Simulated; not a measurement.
## CdTe(111) slab, H on both faces (54 atoms): a reference run and its variants

The cell holds 54 atoms: 18 Cd, 18 Te and 18 H. Cell: a = 13.748 Å, b = 13.748 Å, c = 20.037 Å, α = 90.0°, β = 90.0°, γ = 120.0°. It derives from CdTe (zinc-blende). Zinc-blende CdTe (a = 6.481 Å), (111) slab of 4 atomic planes, 3 x 3 surface cells, H on the broken bonds of both faces, 12 Å of vacuum; displaced by a Gaussian of 0.02 Å. Regions: slab, 36 atoms (18 Cd and 18 Te); hydrogen, 18 atoms (18 H). Vacuum lies along c.

Geometry: as built.

Reference run: Kohn-Sham DFT, PBE, PAW (set soft_2, large core), plane waves, cutoff 420 eV, Γ point, fermi-dirac smearing of 0.05 eV.

| Property | Result |
| --- | --- |
| r.m.s. force component | 0.4183 eV/Å |
| gap (highest filled to lowest empty level) | 0.7914 eV |
| SCF cycles | 11 |
| time | 37 s on 4 threads of AMD EPYC 9R45, shared host |

Q: Estimate how much each variant changes the results, and its time and memory.
- cutoff 500 eV
- functional r2SCAN (small core, 500 eV)
- functional LDA (small core)
- functional RPBE
- isolated slab (cell lengthened by the program)
- cutoff 250 eV

Each row is set against the plane-wave reference (Kohn-Sham DFT, PBE, PAW (set soft_2, large core), plane waves; r.m.s. force component 0.418 eV/Å). Energies are set beside the reference only for runs with its functional, potentials and electron count. Times are for 4 threads of AMD EPYC 9R45, shared host. The reference's time includes ELF and grids, which some other runs skip.

```tsv
run	Δ force, r.m.s. (meV/Å)	share of r.m.s. force (%)	Δ energy (meV/atom)	Δ gap (eV)	cycles	time	host memory (GiB)
reference	-	-	-	-	11	37 s	3.3
cutoff 500 eV	1.48	0.354	-1.68	1.0e-4	11	55 s	4.1
functional r2SCAN (small core, 500 eV)	97.4	23.3	-	0.25	9	2.2 min	6.8
functional LDA (small core)	110	26.2	-	-0.0959	10	41 s	3.6
functional RPBE	48.1	11.5	-	0.0647	12	37 s	3.2
isolated slab (cell lengthened by the program)	23.3	5.57	9.82	-0.0706	15	1.8 min	6.1
cutoff 250 eV	62.2	14.9	651	2.0e-4	11	22 s	1.7
```

The change to functional RPBE moves the forces by 48 meV/Å r.m.s. (11 %). Left aside, for changing more than the model or being in doubt: functional r2SCAN (small core, 500 eV) (97 meV/Å) and functional LDA (small core) (110 meV/Å). Among numerical settings the force difference runs from 1.5 meV/Å (cutoff 500 eV) to 62 meV/Å (cutoff 250 eV). The slab bears a dipole and has periodic images along its normal, so a spurious field crosses the vacuum.

[Logs are printed without paths, hosts, clocks, repeated set-up lines and the standing remarks that a program may print on its own settings, such as how far it seeks lower states.]

[Hosts, paths, dates, database ids (printed as entryN), source tags and the programs' standing remarks are cut or masked in the printed files.]
